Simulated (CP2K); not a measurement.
# Core excitations of methoxypyrazine, part 3 of 3

Where do the core excitations of methoxypyrazine lie (C K edge), and which settings decide that?

CP2K 2026.2; core excitations of methoxypyrazine by linear-response TDDFT with core-valence separation.

So far. Step 4 (GW2X correction, C K edge): Against PBEh(45%) in aug-cc-pVDZ, the leading lines move by +6.63 eV (C1, to 291.58), +5.48 eV (C3, to 288.83), +5.60 eV (C4, to 287.10), +5.62 eV (C6, to 287.57) and +5.64 eV (C7, to 287.30). Step 6 (GW2X on another functional, C K edge): The closing ENERGY line (-376.601 Ha) differs from the SCF total energy (-378.674 Ha); it is printed after the GW2X step and isn't used here.

### 7. Another basis, C K edge

Level of this step: core excitations by linear-response TDDFT with core-valence separation, all-electron GAPW, PBEh(45%) (CP2K).

Changed: basis from aug-cc-pVDZ to 6-31G*.

Input file run.inp:

```
&GLOBAL
  PROJECT mol
  RUN_TYPE ENERGY
  PRINT_LEVEL LOW
  PREFERRED_DIAG_LIBRARY SCALAPACK
&END GLOBAL
&FORCE_EVAL
  &DFT
    BASIS_SET_FILE_NAME EMSL_BASIS_SETS
    POTENTIAL_FILE_NAME POTENTIAL
    AUTO_BASIS RI_XAS MEDIUM
    CHARGE 0
    &MGRID
      CUTOFF 300
      REL_CUTOFF 50
      NGRIDS 5
    &END MGRID
    &QS
      METHOD GAPW
    &END QS
    &POISSON
      PERIODIC NONE
      PSOLVER WAVELET
    &END POISSON
    &SCF
      SCF_GUESS ATOMIC
      EPS_SCF 1.0E-07
      MAX_SCF 60
    &END SCF
    &XC
      &XC_FUNCTIONAL
        &HYB_GGA_XC_PBEH
          _BETA 0.45
        &END HYB_GGA_XC_PBEH
      &END XC_FUNCTIONAL
      &HF
        FRACTION 0.45
        &MEMORY
          MAX_MEMORY 4800
        &END MEMORY
      &END HF
    &END XC
    &XAS_TDP
      &DONOR_STATES
        DEFINE_EXCITED BY_INDEX
        ATOM_LIST 1 3 4 6 7
        STATE_TYPES 1s 1s 1s 1s 1s
        N_SEARCH 8
        LOCALIZE
      &END DONOR_STATES
      TAMM_DANCOFF T
      N_EXCITED 30
      GRID C 150 200
      &KERNEL
        RI_REGION 3
        &XC_FUNCTIONAL
          &HYB_GGA_XC_PBEH
            _BETA 0.45
          &END HYB_GGA_XC_PBEH
        &END XC_FUNCTIONAL
        &EXACT_EXCHANGE
          FRACTION 0.45
        &END EXACT_EXCHANGE
      &END KERNEL
    &END XAS_TDP
    &LOCALIZE
    &END LOCALIZE
  &END DFT
  &SUBSYS
    &CELL
      ABC 15 15 15
      PERIODIC NONE
    &END CELL
    &TOPOLOGY
      &CENTER_COORDINATES
      &END CENTER_COORDINATES
    &END TOPOLOGY
    &COORD
      C    -2.454680    0.478115   -0.048009
      O    -1.568406   -0.654984   -0.210721
      C    -0.243215   -0.404265   -0.091269
      C     0.632477   -1.507533   -0.222237
      N     1.948984   -1.355866   -0.119288
      C     2.398610   -0.102285    0.116076
      C     1.527935    0.974280    0.242458
      N     0.189784    0.833276    0.139748
      H    -2.333373    0.924307    0.947475
      H    -3.460804    0.066985   -0.170626
      H    -2.249750    1.242904   -0.808124
      H     0.236817   -2.507742   -0.410231
      H     3.477887    0.028332    0.203147
      H     1.897733    1.984476    0.431601
    &END COORD
    &KIND C
      BASIS_SET 6-31G*
      POTENTIAL ALL
    &END KIND
    &KIND O
      BASIS_SET 6-31G*
      POTENTIAL ALL
    &END KIND
    &KIND N
      BASIS_SET 6-31G*
      POTENTIAL ALL
    &END KIND
    &KIND H
      BASIS_SET 6-31G*
      POTENTIAL ALL
    &END KIND
  &END SUBSYS
&END FORCE_EVAL
```

The run is started by

```sh
$ OMP_NUM_THREADS=2 cp2k.psmp -i run.inp -o run.out
```

Numbers of over 12 decimals in the logs are rounded to 6 here.

The log of the run:

```text
 [... SCF ...]
 Total energy:                                              -378.431949
 [...]
  # Start of calculations for donor state of type 1s for atom   4 of kind C
    The following localized MO(s) have been associated with the donor state(s)
    based on the overlap with the components of a minimal STO basis:
                                             Spin   MO index     overlap(sum)
                                                1          7          0.99911
[...]
Mulliken population analysis retricted to the associated MO(s) yields:
                                                  Spin  MO index     charge
                                                     1         4      1.001
    Calculations done:
    First singlet XAS excitation energy (eV):                283.415208
  !===========================================================================!
  !     End of TDDFPT driven X-rays absorption spectroscopy calculations      !
  !===========================================================================!
 ENERGY| Total FORCE_EVAL ( QS ) energy [hartree]           -378.431949
```

It took 55 s on 2 threads of Arm Neoverse V2, shared host; peak memory 1.8 GiB; 87 s of CPU time.

Against PBEh(45%) in aug-cc-pVDZ, the leading lines move by +0.19 eV (C1, to 285.14), +0.07 eV (C3, to 283.42), +0.01 eV (C4, to 281.51), -0.01 eV (C6, to 281.94) and 0.00 eV (C7, to 281.66); the strength of C1's goes from 0.0437 to 0.0572. The next line of C1 over the strength cut lies 0.59 eV higher, against 0.75.

```tsv
atom	energy (eV)	states	strength, one atom
C1 (bonded to O and 3 H)	285.14	1	0.0572
	285.73	1	0.0036
	287.06	1	0.0479
	287.44	1	0.0479
C3 (bonded to C, N and O)	283.42	1	0.0600
	285.04	1	0.0048
	288.68	1	0.0361
	290.18	1	0.0112
C4 (bonded to C, N and H)	281.51	1	0.0469
	283.92	1	0.0050
	287.02	1	0.0335
	288.58	1	0.0034
C6 (bonded to C, N and H)	281.94	1	0.0504
	283.03	1	0.0025
	286.64	1	0.0325
	288.55	1	0.0110
C7 (bonded to C, N and H)	281.66	1	0.0534
	283.96	1	0.0028
	286.84	1	0.0339
	288.79	1	0.0135
```

### 8. Full TDDFT, C K edge

Changed: the Tamm–Dancoff approximation dropped. The orbitals of the earlier run with this functional and basis are copied in, so most of the SCF is skipped.

Input file run.inp:

```
&GLOBAL
  PROJECT mol
  RUN_TYPE ENERGY
  PRINT_LEVEL LOW
  PREFERRED_DIAG_LIBRARY SCALAPACK
&END GLOBAL
&FORCE_EVAL
  &DFT
    BASIS_SET_FILE_NAME EMSL_BASIS_SETS
    POTENTIAL_FILE_NAME POTENTIAL
    AUTO_BASIS RI_XAS MEDIUM
    CHARGE 0
    &MGRID
      CUTOFF 300
      REL_CUTOFF 50
      NGRIDS 5
    &END MGRID
    &QS
      METHOD GAPW
    &END QS
    &POISSON
      PERIODIC NONE
      PSOLVER WAVELET
    &END POISSON
    &SCF
      SCF_GUESS RESTART
      EPS_SCF 1.0E-07
      MAX_SCF 60
    &END SCF
    &XC
      &XC_FUNCTIONAL
        &HYB_GGA_XC_PBEH
          _BETA 0.45
        &END HYB_GGA_XC_PBEH
      &END XC_FUNCTIONAL
      &HF
        FRACTION 0.45
        &MEMORY
          MAX_MEMORY 4800
        &END MEMORY
      &END HF
    &END XC
    &XAS_TDP
      &DONOR_STATES
        DEFINE_EXCITED BY_INDEX
        ATOM_LIST 1 3 4 6 7
        STATE_TYPES 1s 1s 1s 1s 1s
        N_SEARCH 8
        LOCALIZE
      &END DONOR_STATES
      TAMM_DANCOFF F
      N_EXCITED 30
      GRID C 150 200
      &KERNEL
        RI_REGION 3
        &XC_FUNCTIONAL
          &HYB_GGA_XC_PBEH
            _BETA 0.45
          &END HYB_GGA_XC_PBEH
        &END XC_FUNCTIONAL
        &EXACT_EXCHANGE
          FRACTION 0.45
        &END EXACT_EXCHANGE
      &END KERNEL
    &END XAS_TDP
    &LOCALIZE
    &END LOCALIZE
  &END DFT
  &SUBSYS
    &CELL
      ABC 15 15 15
      PERIODIC NONE
    &END CELL
    &TOPOLOGY
      &CENTER_COORDINATES
      &END CENTER_COORDINATES
    &END TOPOLOGY
    &COORD
      C    -2.454680    0.478115   -0.048009
      O    -1.568406   -0.654984   -0.210721
      C    -0.243215   -0.404265   -0.091269
      C     0.632477   -1.507533   -0.222237
      N     1.948984   -1.355866   -0.119288
      C     2.398610   -0.102285    0.116076
      C     1.527935    0.974280    0.242458
      N     0.189784    0.833276    0.139748
      H    -2.333373    0.924307    0.947475
      H    -3.460804    0.066985   -0.170626
      H    -2.249750    1.242904   -0.808124
      H     0.236817   -2.507742   -0.410231
      H     3.477887    0.028332    0.203147
      H     1.897733    1.984476    0.431601
    &END COORD
    &KIND C
      BASIS_SET aug-cc-pVDZ
      POTENTIAL ALL
    &END KIND
    &KIND O
      BASIS_SET aug-cc-pVDZ
      POTENTIAL ALL
    &END KIND
    &KIND N
      BASIS_SET aug-cc-pVDZ
      POTENTIAL ALL
    &END KIND
    &KIND H
      BASIS_SET aug-cc-pVDZ
      POTENTIAL ALL
    &END KIND
  &END SUBSYS
&END FORCE_EVAL
```

The log of the run:

```text
 [... SCF ...]
 Total energy:                                              -378.487809
 [...]
  # Start of calculations for donor state of type 1s for atom   4 of kind C
    The following localized MO(s) have been associated with the donor state(s)
    based on the overlap with the components of a minimal STO basis:
                                             Spin   MO index     overlap(sum)
                                                1          7          0.99105
[...]
Mulliken population analysis retricted to the associated MO(s) yields:
                                                  Spin  MO index     charge
                                                     1         4      0.998
    Calculations done:
    First singlet XAS excitation energy (eV):                283.346599
  !===========================================================================!
  !     End of TDDFPT driven X-rays absorption spectroscopy calculations      !
  !===========================================================================!
 ENERGY| Total FORCE_EVAL ( QS ) energy [hartree]           -378.487809
```

The job ended after 50 s (2 threads; peak memory 3.3 GiB).

Against PBEh(45%) in aug-cc-pVDZ, the leading lines stay where they were.

### 9. The C K edge level by level

```tsv
level	exact exchange (%)	C1 (eV)	C3 (eV)	C4 (eV)	C6 (eV)	C7 (eV)
PBEh(45%)	45	284.95	283.35	281.50	281.95	281.66
BHandHLYP	50	284.80	285.41	284.80*	284.01	283.63
PBEh(45%) + GW2X	45	291.58	288.83	287.10	287.57	287.30
BHandHLYP + GW2X	50	288.99	288.48	287.98*	287.20	286.85
```

Leading lines; a star marks one with a weaker line over the strength cut below it.

### 10. Outcome

| Item | Value |
| --- | --- |
| C 1s ionisation energy, PBEh(45%) + GW2X | C1 294.06, C3 294.40, C4 292.87, C6 292.65 and C7 293.02 eV |
| C K edge, leading lines, PBEh(45%) + GW2X | C1 291.58 eV, C3 288.83 eV, C4 287.10 eV, C6 287.57 eV and C7 287.30 eV |

What this shows: At the C K edge the leading line of C1 moves from 284.9 eV (PBEh(45%)) to 284.8 eV (BHandHLYP); with GW2X it lies at 291.6 eV (PBEh(45%)) and 289.0 eV (BHandHLYP). At PBEh(45%) + GW2X the leading lines run from C4 (bonded to C, N and H) to C1 (bonded to O and 3 H) over 4.48 eV. Lines are vertical, at one geometry, with no vibrational structure. GW2X ionisation energies and lines can be off by 1 to 2 eV either way, and a good line position may hide errors that cancel. These values hold no scalar relativity, about 0.1 eV for C 1s. Rydberg lines, and the discretised continuum above threshold, depend on the basis and the box.

[Banner, clock and machine lines of the logs are left out without a mark of their own.]

[Logs are printed without paths, hosts, clocks, repeated set-up lines and the standing remarks that a program may print on its own settings, such as how far it seeks lower states.]

[Hosts, paths, dates, database ids (printed as entryN), source tags and the programs' standing remarks are cut or masked in the printed files.]
